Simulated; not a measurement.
**What ScAs (model cell, started as CsCl type) distorts into**

Wanted: the energy along a soft mode of ScAs (model cell, started as CsCl type) and the structure at the end.

Calculated with an electronic-structure code; DFT PBE, scalar-relativistic, plane waves, PAW; PAW set soft_1.

The structure was built from a prototype and need not be the compound's stable phase.

## Step 1: The structure

Symmetry: Pm-3m, No. 221, cubic system. Conventional cell: a = 3.390 Å, b = 3.390 Å, c = 3.390 Å, α = 90.00°, β = 90.00°, γ = 90.00°. Sc has 8 As at 2.94 Å nearest. Nearest to As lie 8 Sc at 2.94 Å. Farther neighbours are not listed.

## Step 2: Response at finite wavevector

The cell comes from relaxations at this level that are not shown. Stability and thermal properties need the whole zone. Linear response on a 4×4×4 q mesh gives force constants as far as a supercell of that size would.

The input, input.yaml:

```yaml
crystal:
  lattice:
    - [3.3902362257, 0.0, 0.0]
    - [0.0, 3.3902362257, 0.0]
    - [0.0, 0.0, 3.3902362257]
  atoms:
    - { symbol: Sc, position: [0.0, 0.0, 0.0] }
    - { symbol: As, position: [0.5, 0.5, 0.5] }
kpoints:
  mp_grid: { grid: [12, 12, 12] }
hamiltonian:
  xc: pbe
  pseudopotentials: { kind: paw, paw: { folder: soft_1 } }
scf:
  occupations: { method: methfessel_paxton, width: 0.2 }
output:
  eigenvalues: true
phonons:
  method: dfpt
  qmesh: [4, 4, 4]
  temperatures: { t_max: 1000, t_step: 50 }
  qpath:
    path:
      - [[0.0, 0.0, 0.0], [0.0, 0.5, 0.0], [0.5, 0.5, 0.0], [0.0, 0.0, 0.0], [0.5, 0.5, 0.5], [0.0, 0.5, 0.0]]
      - [[0.5, 0.5, 0.5], [0.5, 0.5, 0.0]]
    npoints: 10
```

Started as:

```bash
$ dft run input.yaml --threads 4 --pin off --max-ram 10240MiB --backend cpu --events-out ev --progress --plain --runs-dir out
```

Numbers of over 12 decimals in the logs are rounded to 6 here.

What it wrote:

```text
Engine: dft, aarch64-unknown-linux-gnu
Pseudopotentials: kind: paw
Pseudopotential: Sc, paw, valence charge 11, recommended cutoff 420 eV (normal), soft_1/Sc.paw
Pseudopotential: As, paw, valence charge 15, recommended cutoff 420 eV (normal), soft_1/As.paw
Functional definition: PBE
  parameter kappa = 0.804
  parameter beta = 0.066725
  exchange = pbe_x(kappa = kappa, mu = beta*pi^2/3)
  correlation = pbe_c(beta = beta)
Crystal: 2 atoms, lattice volume = 38.966 Å³
Basis set: ecut = 420 eV, 751 PW (Γ), exchange–correlation on 48×48×48 points (8 copies of the dense FFT grid, shifted against one another)
Bands: 17, of which v1, the nominal top of the filled ones, is band 13 counted from 1 (12 counted from 0)
Symmetry: 48 space group operations
k-points: 84 of 1728
Non-local potential: Sc, projectors of the file, l = 0: 3, l = 1: 2, l = 2: 3, l = 3: 1
Non-local potential: As, projectors of the file, l = 0: 2, l = 1: 2, l = 2: 3, l = 3: 1
PAW form: soft (Blöchl's): semilocal exchange-correlation on the pseudo side does not see the compensation charge
PAW one-centre angular grid: Sc, 590 points (default); XC on 64 Gauss nodes
PAW one-centre angular grid: As, 590 points (default); XC on 64 Gauss nodes
Initial density: superposition of atomic densities (chi_scale 0.1, normalization cell, long waves kept (reshape's long-wave potential 0.00 eV rms))
Initial wavefunctions: pseudopotential atomic-orbital guess
Functional: x = pbe(κ = 0.804, μ = 0.219515), c = pbe(β = 0.066725)
SCF iter   1: F=—  HF=-6994.049105 eV  |F-HF|=—  |Δ(HF+E_count)|=         —  Δρ=4.68e-2  dr2=1.43e0  ethr=3.10e-3  ⟨swp⟩=5.0  Hψ=5850  notcnv=0
preconditioner: auto → none  [metal: Δε(μ)=0.005 eV  Ē_g=5.938 eV  σ=0.200 eV  W_gap=0.02  n_scr=6 (ndim 8)  ℏωp=16.8 eV  f_vac=0.000  D(μ)=3.20/eV (n_scr^D=32)  sad-step TF]
SCF iter   2: F=—  HF=-6993.856387 eV  |F-HF|=—  |Δ(HF+E_count)|=   1.93e-1  S|Δr|=    0.00e0  Δρ=2.90e-2  dr2=5.68e-1  ethr=3.10e-3  ⟨swp⟩=2.0  Hψ=2354  notcnv=0
SCF iter   3: F=—  HF=-6993.742599 eV  |F-HF|=—  |Δ(HF+E_count)|=   1.14e-1  S|Δr|=    0.00e0  Δρ=2.91e-3  dr2=3.18e-3  ethr=2.18e-3  ⟨swp⟩=2.4  Hψ=2326  notcnv=0
SCF iter   4: F=—  HF=-6993.737786 eV  |F-HF|=—  |Δ(HF+E_count)|=   4.81e-3  S|Δr|=    0.00e0  Δρ=1.38e-3  dr2=4.96e-4  ethr=1.22e-5  ⟨swp⟩=2.0  Hψ=2636  notcnv=0
SCF iter   5: F=—  HF=-6993.738312 eV  |F-HF|=—  |Δ(HF+E_count)|=   5.26e-4  S|Δr|=    0.00e0  Δρ=5.05e-4  dr2=8.43e-5  ethr=1.91e-6  ⟨swp⟩=3.0  Hψ=2838  notcnv=0
SCF iter   6: F=—  HF=-6993.738270 eV  |F-HF|=—  |Δ(HF+E_count)|=   4.16e-5  S|Δr|=    0.00e0  Δρ=1.02e-4  dr2=2.69e-6  ethr=3.24e-7  ⟨swp⟩=2.0  Hψ=2540  notcnv=0
SCF iter   7: F=—  HF=-6993.738272 eV  |F-HF|=—  |Δ(HF+E_count)|=   2.00e-6  S|Δr|=    0.00e0  Δρ=8.46e-6  dr2=1.71e-8  ethr=1.04e-8  ⟨swp⟩=2.9  Hψ=2697  notcnv=0
SCF iter   8: F=—  HF=-6993.738272 eV  |F-HF|=—  |Δ(HF+E_count)|=   1.44e-9  S|Δr|=    0.00e0  Δρ=5.88e-7  dr2=1.06e-10  ethr=6.57e-11  ⟨swp⟩=2.9  Hψ=2648  notcnv=0
SCF iter   9: F=-6993.738272 eV  HF=-6993.738272 eV  |F-HF|=9.09e-13  |Δ(HF+E_count)|=  8.37e-11  S|Δr|=    0.00e0  Δρ=2.74e-8  dr2=1.99e-13  ethr=1.00e-12  ⟨swp⟩=5.1  Hψ=6054  notcnv=0
the search or the solves at the SCF's close seem to have found levels that the self-consistency loop had missed (the run counts 1). By its estimate they hold under 1e-12 electrons; where the run keeps them, the occupations were computed again with them
SCF 1 converged in 9 iterations: F = -6993.738272 eV  dr2 = 1.99e-13
  greatest PAW one-centre occupation: 0.999 electrons in one spin orbital (limit 2), on the As atom at site 1 (counted from 0), in its partial waves of l = 2
Initial density: read from a saved state, or passed on in memory by an earlier SCF of this step, an earlier step, the calling program or the single point that the run made first
iter 1 solved again at ethr=1.95e-8 eV; its pass at ethr=3.10e-3 eV (dr2=5.08e-6 eV) is discarded
SCF iter   1: F=—  HF=-6993.738271 eV  |F-HF|=—  |Δ(HF+E_count)|=         —  Δρ=3.39e-7  dr2=2.12e-11  ethr=1.95e-8  ⟨swp⟩=2.9  Hψ=9774  notcnv=0
eigensolver tolerance schedule: the retry pair's looser diagonalisation over-reported the residual by 240026.83 of it (diagonalisation noise at an unbounded share of the residual, at the tolerance the schedule requests for it); recorded, not acted on — ethr = c·dr2/N_el stays at c = 1.0e-1
preconditioner: auto → none  [metal: Δε(μ)=0.032 eV  Ē_g=6.451 eV  σ=0.200 eV  W_gap=0.14  n_scr=6 (ndim 8)  ℏωp=16.8 eV  f_vac=0.000  D(μ)=1.79/eV (n_scr^D=18)]
SCF iter   2: F=—  HF=-6993.738272 eV  |F-HF|=—  |Δ(HF+E_count)|=   1.16e-6  S|Δr|=    0.00e0  Δρ=2.34e-7  dr2=1.26e-11  ethr=1.00e-12  ⟨swp⟩=2.8  Hψ=2831  notcnv=0
SCF iter   3: F=-6993.738272 eV  HF=-6993.738272 eV  |F-HF|=7.28e-12  |Δ(HF+E_count)|=  3.64e-12  S|Δr|=    0.00e0  Δρ=1.29e-7  dr2=3.55e-12  ethr=1.00e-12  ⟨swp⟩=2.5  Hψ=3226  notcnv=0
SCF 2 converged in 3 iterations: F = -6993.738272 eV  dr2 = 3.55e-12
phonons: the bands overlap, so this run is a metal and interpolates without the dipole-dipole term. If the crystal is really an insulator or semiconductor, its LO-TO splitting is missing
NSCF: frozen V_eff on 84 k-points
NSCF: frozen V_eff on 196 k-points
DFPT response loops at q = (0, 0, 0) (fractional): preconditioner auto → Kerker (q_TF=auto, 2.550 Å⁻¹) (partly filled bands, converged f_vac=0.000); β = 1.00, the filter's whole step (`scf.mixing.beta` (0.50) is not read by the response loops under this deck's `scf.mixing.preconditioner`; to damp them name `kerker` or `kerker_dos`, under which they read `scf.mixing.beta`, and type it under 1.00, their step now; both keys bind the ground state too); Broyden in place of MSR1
NSCF: frozen V_eff on 1176 k-points
DFPT response loops at q = (0, 0, 0.25) (fractional): mixed as the last ones told, above
NSCF: frozen V_eff on 686 k-points
DFPT response loops at q = (0, 0, -0.5) (fractional): mixed as the last ones told, above
NSCF: frozen V_eff on 2016 k-points
DFPT response loops at q = (0, 0.25, 0.25) (fractional): mixed as the last ones told, above
NSCF: frozen V_eff on 1176 k-points
DFPT response loops at q = (0, 0.25, -0.5) (fractional): mixed as the last ones told, above
NSCF: frozen V_eff on 686 k-points
DFPT response loops at q = (0, -0.5, -0.5) (fractional): mixed as the last ones told, above
NSCF: frozen V_eff on 1872 k-points
DFPT response loops at q = (0.25, 0.25, 0.25) (fractional): mixed as the last ones told, above
NSCF: frozen V_eff on 2016 k-points
DFPT response loops at q = (0.25, 0.25, -0.5) (fractional): mixed as the last ones told, above
NSCF: frozen V_eff on 1176 k-points
DFPT response loops at q = (0.25, -0.5, -0.5) (fractional): mixed as the last ones told, above
NSCF: frozen V_eff on 392 k-points
DFPT response loops at q = (-0.5, -0.5, -0.5) (fractional): mixed as the last ones told, above
SCF converged after 9 iterations
Stability not checked: this state was not tested for a lower state beside it, because cold or Methfessel-Paxton smearing, or corrected tetrahedra, fill the levels in a way that the test cannot read (fill_not_monotonic; see scf.lower_state_search)
Free energy (F): -6993.738272 eV
Harris-Foulkes:  -6993.738272 eV  (|F-HF|=9.09e-13)
Internal energy: -6993.739837 eV  (E = F + TS)
E sigma→0 (E₀):  -6993.738664 eV
Entropy (-TS):   0.001565 eV (0.783 meV/atom)
Fermi energy:    11.942920 eV
--- Per-component energies (eV) ---
  E_band       = -347.852992
  E_kinetic    = 306.360574
  E_local      = -2544.623522  (includes V_loc(G=0)·N_el)
  E_nonlocal   = -250.652877
  E_hartree    = 1303.693463
  E_xc         = -157.453402
  E_vxc        = -180.915714  (∫ρ·V_xc dr)
  E_paw        = -3004.211859  (= ΣΔE_a)
  E_vpaw       = -285.408410  (= ΣTr[D̂ρ^β])
  E_aug_tail   = 0.000047  (compensation charges beyond the density's cutoff)
  E_ewald      = -2646.852261
  E_smearing   = 0.001565  (= −TS)
  E_closure    = -0.000000  (closes the sum)
  Σ components = -6993.738272   (vs F -6993.738272, Δ=0.00e0)
--- Band table (eV; the first three rows and the last of 84) ---
  k-point 0: bands = [... 9 lower, -0.4392, 11.2674, 11.2674, 12.3125, 12.3125, 12.3125, 14.3139, 14.3139]
  k-point 1: bands = [... 9 lower, -0.3642, 10.6998, 11.3103, 12.1928, 12.1928, 12.4652, 14.3250, 14.4899]
  k-point 2: bands = [... 9 lower, -0.1469, 9.5309, 11.4324, 11.9256, 11.9256, 12.8491, 14.3555, 14.9295]
  k-point 83: bands = [... 9 lower, 3.2478, 7.7583, 7.7583, 7.7583, 15.0178, 15.0178, 15.0178, 15.2683]
--- Phonons (Γ-DFPT): 2 representative perturbations + reference (Σ response iterations 6) ---
  ASR residual: 1.250e-5 → 0.000e0 eV/Å²; symmetrization residual: 2.035e-6 eV/Å²
  ASR residual per site (eV/Å²): 1.25e-5 3.73e-6
  Γ frequencies (cm⁻¹): 0.00 0.00 0.00 116.77 116.77 116.77
--- Phonons (arbitrary-q DFPT): 10 irreducible q on the 4×4×4 mesh ---
  q = [0.0000, 0.0000, 0.0000] (star 1, of the zone-centre solve; hermiticity 2.89e-6, symmetrization 3.55e-11): -0.00 -0.00 0.00 116.77 116.77 116.77
  q = [0.0000, 0.0000, 0.2500] (star 6, 4 solved perturbations in 1848 linear systems a pass and spin channel, the states on 588 of 1728 k-point pairs; hermiticity 1.04e-6, symmetrization 2.09e-12): -94.59 -94.59 86.82 86.82 119.13 151.48
  q = [0.0000, 0.0000, -0.5000] (star 3, 4 solved perturbations in 1078 linear systems a pass and spin channel, the states on 343 of 1728 k-point pairs; hermiticity 1.07e-8, symmetrization 5.76e-9): -139.42 -139.42 51.98 51.98 158.23 192.89
  q = [0.0000, 0.2500, 0.2500] (star 12, 4 solved perturbations in 3108 linear systems a pass and spin channel, the states on 1008 of 1728 k-point pairs; hermiticity 4.14e-7, symmetrization 4.26e-13): -97.35 84.62 88.73 98.66 120.75 172.13
  q = [0.0000, 0.2500, -0.5000] (star 12, 6 solved perturbations on 588 of 1728 k-point pairs; hermiticity 6.76e-7, symmetrization 5.73e-8): -103.44 27.87 89.01 103.07 153.55 200.51
  q = [0.0000, -0.5000, -0.5000] (star 3, 4 solved perturbations in 1078 linear systems a pass and spin channel, the states on 343 of 1728 k-point pairs; hermiticity 6.27e-7, symmetrization 1.45e-11): -138.86 -104.26 79.62 79.62 199.39 199.39
  q = [0.2500, 0.2500, 0.2500] (star 8, 2 solved perturbations on 936 of 1728 k-point pairs; hermiticity 1.00e-7, symmetrization 8.51e-12): 75.82 75.82 101.54 137.63 145.54 145.54
  q = [0.2500, 0.2500, -0.5000] (star 12, 4 solved perturbations in 3108 linear systems a pass and spin channel, the states on 1008 of 1728 k-point pairs; hermiticity 9.19e-7, symmetrization 2.63e-8): 68.41 78.72 100.41 111.86 154.73 199.72
  q = [0.2500, -0.5000, -0.5000] (star 6, 4 solved perturbations in 1848 linear systems a pass and spin channel, the states on 588 of 1728 k-point pairs; hermiticity 4.87e-7, symmetrization 2.87e-9): 70.58 105.85 105.85 115.17 189.45 189.45
  q = [-0.5000, -0.5000, -0.5000] (star 1, 2 solved perturbations on 196 of 1728 k-point pairs; hermiticity 3.96e-10, symmetrization 1.98e-10): 114.85 114.85 114.85 174.89 174.89 174.89
  sum rule: each row above includes the acoustic sum rule's correction from the zone centre's row sums; it moved no ω² by more than (0.27 cm⁻¹)²
  mesh force constants: q→R imaginary residual 2.79e-18; ASR residual 1.250e-5 → 0.000e0 eV/Å²; symmetrization residual 2.665e-15 eV/Å²
  interpolated dispersion: 62 rows × 6 modes
  density of states and harmonic sums: on the 20×20×20 q-mesh, interpolated from the force constants of a 4×4×4 supercell (no non-analytic term)
  largest difference from the sums on the solved wave vectors: F 5.67e-2 eV, S 8.28e-5 and C_V 2.61e-5 eV/K
  zero-point energy: 0.036722 eV/cell   skipped modes (ω ≤ 0): 320, of them read as no rigid motion or as one in doubt: 317 (1.099e0 modes/cell left out, lowest -139.42 cm⁻¹)   left out of the sums: 1.83e-1 of the cell's modes: C_V's classical limit lies that fraction below 3 k_B per atom; for a crystal, a wire or a layer, F and S can be off by more, and a phonons.interpolated_qmesh denser along its periods is the remedy for the sampling
```

Elapsed: 3.6 min, on 4 threads of Arm Neoverse V2, shared host; peak memory 1.9 GiB; 14 min of CPU time.

The column dr2 measures how far the density is from self-consistency, as an energy; F and HF (Harris–Foulkes) agree once it is small.

Numbers from this step:

```yaml
volume_per_atom: 19.48 Å³
gap_on_the_k_mesh: 0 eV
sum_rule_residual_before_enforcement: 1.25e-5 eV/Å²
lowest_frequency_on_the_path: -139.4 cm⁻¹
point_group: m-3m
highest_frequency_on_the_path_or_at_a_solved_wavevector: 201.6 cm⁻¹
highest_optical_mode_at_the_zone_centre_no_lo_to_term: 116.8 cm⁻¹
lowest_optical_zone_centre_mode: 116.8 cm⁻¹
lowest_mode_on_the_q_mesh_acoustic_modes_at_gamma_apart: -139.4 cm⁻¹
```

Frequencies (cm⁻¹) solved at each irreducible wavevector; negative means imaginary. Frequencies by wavevector, by row:

| q in reciprocal lattice units | star | mode 1 | mode 2 | mode 3 | mode 4 | mode 5 | mode 6 |
| --- | --- | --- | --- | --- | --- | --- | --- |
| 0 0 0 | 1 | 0 | 0 | 0 | 116.8 | 116.8 | 116.8 |
| 0 0 0.25 | 6 | -94.6 | -94.6 | 86.8 | 86.8 | 119.1 | 151.5 |
| 0 0 -0.5 | 3 | -139.4 | -139.4 | 52 | 52 | 158.2 | 192.9 |
| 0 0.25 0.25 | 12 | -97.3 | 84.6 | 88.7 | 98.7 | 120.8 | 172.1 |
| 0 0.25 -0.5 | 12 | -103.4 | 27.9 | 89 | 103.1 | 153.6 | 200.5 |
| 0 -0.5 -0.5 | 3 | -138.9 | -104.3 | 79.6 | 79.6 | 199.4 | 199.4 |
| 0.25 0.25 0.25 | 8 | 75.8 | 75.8 | 101.5 | 137.6 | 145.5 | 145.5 |
| 0.25 0.25 -0.5 | 12 | 68.4 | 78.7 | 100.4 | 111.9 | 154.7 | 199.7 |
| 0.25 -0.5 -0.5 | 6 | 70.6 | 105.8 | 105.8 | 115.2 | 189.4 | 189.4 |
| -0.5 -0.5 -0.5 | 1 | 114.8 | 114.8 | 114.8 | 174.9 | 174.9 | 174.9 |

Interpolated from a 4×4×4 q mesh. Phonon branches along the path, in cm⁻¹:

| point | branch 1 | branch 2 | branch 3 | branch 4 | branch 5 | branch 6 |
| --- | --- | --- | --- | --- | --- | --- |
| Γ | 0 | 0 | 0 | 117 | 117 | 117 |
| halfway | -95 | -95 | 87 | 87 | 119 | 152 |
| X | -139 | -139 | 52 | 52 | 158 | 193 |
| halfway | -103 | 28 | 89 | 103 | 154 | 200 |
| M | -139 | -104 | 80 | 80 | 199 | 199 |
| halfway | -97 | 85 | 89 | 99 | 121 | 172 |
| Γ | 0 | 0 | 0 | 117 | 117 | 117 |
| halfway | 76 | 76 | 102 | 138 | 146 | 146 |
| R | 115 | 115 | 115 | 175 | 175 | 175 |
| halfway | 68 | 79 | 100 | 112 | 155 | 200 |
| X | -139 | -139 | 52 | 52 | 158 | 193 |
| jump to R | 115 | 115 | 115 | 175 | 175 | 175 |
| halfway | 71 | 106 | 106 | 115 | 190 | 190 |
| M | -139 | -104 | 80 | 80 | 199 | 199 |

The phonon branches as a text plot (rows in cm⁻¹):

```
    194 |      ************                       ********   ****
    180 |     *      *   * **              ********       ***
    166 |    *      *     *  *           ** **  ** *      *
    152 |   * ******          *         ****        ****** *
    138 |  * *             **  *     ****         *         *
    123 |** *              **** *****            *
    109 |***        **    *    *** *****   **********     ****
     95 |           ***  *******       *****      * **      * *
     81 |  ***    **  ***    **         *          ** **       **
     67 |     *   *        ** **                    *****    *
     52 | *    *** *                   *                **
     38 |                      **    **
     24 |*                       *  *                 *
     10 |                          *
     -4 |                         **                          *
    -19 |*                *      *  *                *
    -33 | *
    -47 |                       *
    -61 |  *        *
    -75 |         *            *                               *
    -90 |   *        *   *    *                       **      *
   -104 |    *      **********                                  *
   -118 |     *   **  *                                *       *
   -132 |      ***     **                               **      *
         Γ      X      M          Γ            R        X|R     M
```

Symmetry leaves 10 wavevectors to solve. The lowest mode among them, the acoustic zeros apart, lies at q = (0, 0, -0.5) and is imaginary, 139.4i cm⁻¹, so the energy falls along it.

## Step 3: The mode frozen in, largest atomic shift 0 Å

The mode followed lies at q = (0, 0, -0.5) with frequency 139.4i cm⁻¹ and is 2-fold degenerate, the softest among the wavevectors solved. At small amplitude the distorted cell has space group no. 63 by a symmetry search on the positions. The undistorted cell that holds it gives the zero of energy on the same k mesh.

System of this step: ScAs (model cell, started as CsCl type). Symmetry: Pm-3m, No. 221, cubic system. Conventional cell: a = 3.390 Å, b = 3.390 Å, c = 3.390 Å, α = 90.00°, β = 90.00°, γ = 90.00°. Nearest to Sc lie 8 As at 2.94 Å. Nearest to As lie 8 Sc at 2.94 Å. Farther neighbours are not listed.

input.yaml, the sections that differ from step 2:

```yaml
crystal:
  lattice:
    - [3.3902362257, 0.0, 0.0]
    - [0.0, 3.3902362257, 0.0]
    - [0.0, 0.0, 6.7804724514]
  atoms:
    - { symbol: Sc, position: [0.0, 0.0, 0.0] }
    - { symbol: Sc, position: [0.0, 0.0, 0.5] }
    - { symbol: As, position: [0.5, 0.5, 0.25] }
    - { symbol: As, position: [0.5, 0.5, 0.75] }
kpoints:
  mp_grid: { grid: [12, 12, 6] }
output:
  forces: true
  stress: true
  eigenvalues: true
# hamiltonian, scf: as in step 2
# phonons: removed
```

What it wrote:

```text
[...]
Crystal: 4 atoms, lattice volume = 77.933 Å³
Basis set: ecut = 420 eV, 1507 PW (Γ), exchange–correlation on 48×48×96 points (8 copies of the dense FFT grid, shifted against one another)
Bands: 32, of which v1, the nominal top of the filled ones, is band 26 counted from 1 (25 counted from 0)
Symmetry: 32 space group operations
[...]
k-points: 112 of 864
[...]
k-point 0: bands = [... 22 lower, 11.1905, 11.2674, 11.2674, 12.0332, 12.3125, 12.3125, 12.3125, 14.3139, ... 2 higher]
  k-point 1: bands = [... 22 lower, 11.2440, 11.2440, 11.3103, 11.9708, 12.1928, 12.1928, 12.4652, 14.3250, ... 2 higher]
  k-point 2: bands = [... 22 lower, 11.3990, 11.3990, 11.4324, 11.8107, 11.9256, 11.9256, 12.8491, 14.1266, ... 2 higher]
  k-point 111: bands = [... 22 lower, 7.9300, 7.9300, 10.0068, 10.0068, 12.3601, 12.3601, 13.8586, 13.8586, ... 2 higher]
[key lines of the parts left out:]
SCF converged after 8 iterations
Free energy (F): -13987.476545 eV
Fermi energy:    11.942920 eV
P = ⅓ Tr σ = -0.0099 GPa (-0.099 kbar)
```

The job ended after 3 s (4 threads; peak memory 0.53 GiB).

Numbers from this step:

```
pressure                         : -0.009883 GPa
energy from the undistorted cell : 0 meV/atom
```

The run ends at a pressure of -0.01 GPa.

[end of part 1 of 3]

[Logs are printed without paths, hosts, clocks, repeated set-up lines and the standing remarks that a program may print on its own settings, such as how far it seeks lower states.]

[Hosts, paths, dates, database ids (printed as entryN), source tags and the programs' standing remarks are cut or masked in the printed files.]
